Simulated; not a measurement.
## 2H-MoS2 monolayer: dipole of the cell against applied field, fitted and tested on a withheld row

System: 2H-MoS2 monolayer, 2 S and 1 Mo in the cell. Cell as run: a = 3.154, b = 3.154, c = 21.135 Å, angles 90.0, 90.0, 120.0°, 3 atoms. From the study “2H-MoS2 monolayer in a perpendicular field”.

Method: plane-wave DFT, PBE-D3(BJ), built-in PAW; response to a field along the normal, atoms held. Semilocal functionals give gaps that are too small, and excitons are not included. The field series itself is without spin-orbit coupling.

Results; the value marked ? is withheld:

```
applied field (V/Å)  dipole of the cell (e·Å)
              -0.25                         ?
              -0.03                   -0.0073
                  0                    0.0000
               0.03                    0.0073
               0.15                    0.0365
               0.25                    0.0609
```

**Question.** Choose a law, fit it, and give the withheld dipole of the cell (applied field = -0.25 V/Å).

**Law.** In a weak field the induced dipole is proportional to the field, so the points should lie on a straight line whose intercept is the permanent dipole. In symbols, p = c0 + c1 F, with dipole of the cell in e·Å.

**Fit.** Least squares on 5 rows: the means are 0.08 for F and 0.01948 for the value; the sums about the means are Sxx = 0.0548 and Sxy = 0.013346. So c1 = Sxy/Sxx = 0.24354 and c0 = 0.01948 − c1 × 0.08 = -3.2117e-6.

```
applied field (V/Å)  computed       fit  computed − fit
              -0.03   -0.0073  -0.00731         0.00001
                  0    0.0000   0.00000         0.00000
               0.03    0.0073   0.00730         0.00000
               0.15    0.0365   0.03653        -0.00003
               0.25    0.0609   0.06088         0.00002
```

The slope, 0.244 e Å²/V, is the response of the cell; times 14.40 eV Å it is a polarisability volume α of 3.51 Å³. Over the cell's area of 8.615 Å², 4πα/A = 5.12 Å, which in a slab model is d (1 − 1/ε).

**Prediction.** At applied field = -0.25 V/Å the law predicts -0.06089 e·Å. The computed value is -0.0609 e·Å, within one unit of its last digit of the prediction. The row lies beyond the fitted rows, so this is an extrapolation. The miss is of the size of the rounding of the printed values.

Measured cost of this study's runs, whether or not they are used above (PBE-D3(BJ), MoS2, 3 atoms, k-mesh 18×18×1, cutoff 420 eV), all on 2 threads of Arm Neoverse N1, shared host:

| run | runs | wall time |
| --- | --- | --- |
| SCF, bands and DOS | 2 | 32 to 36 s each |
| SCF and bands | 4 | 20 to 21 s each |

[Logs are printed without paths, hosts, clocks, repeated set-up lines and the standing remarks that a program may print on its own settings, such as how far it seeks lower states.]

[Hosts, paths, dates, database ids (printed as entryN), source tags and the programs' standing remarks are cut or masked in the printed files.]

[Maps of the electrostatic potential energy from the program leave out the sawtooth potential of an applied field or a dipole correction, so their vacuum need not be flat; planar profiles and work functions include it.]
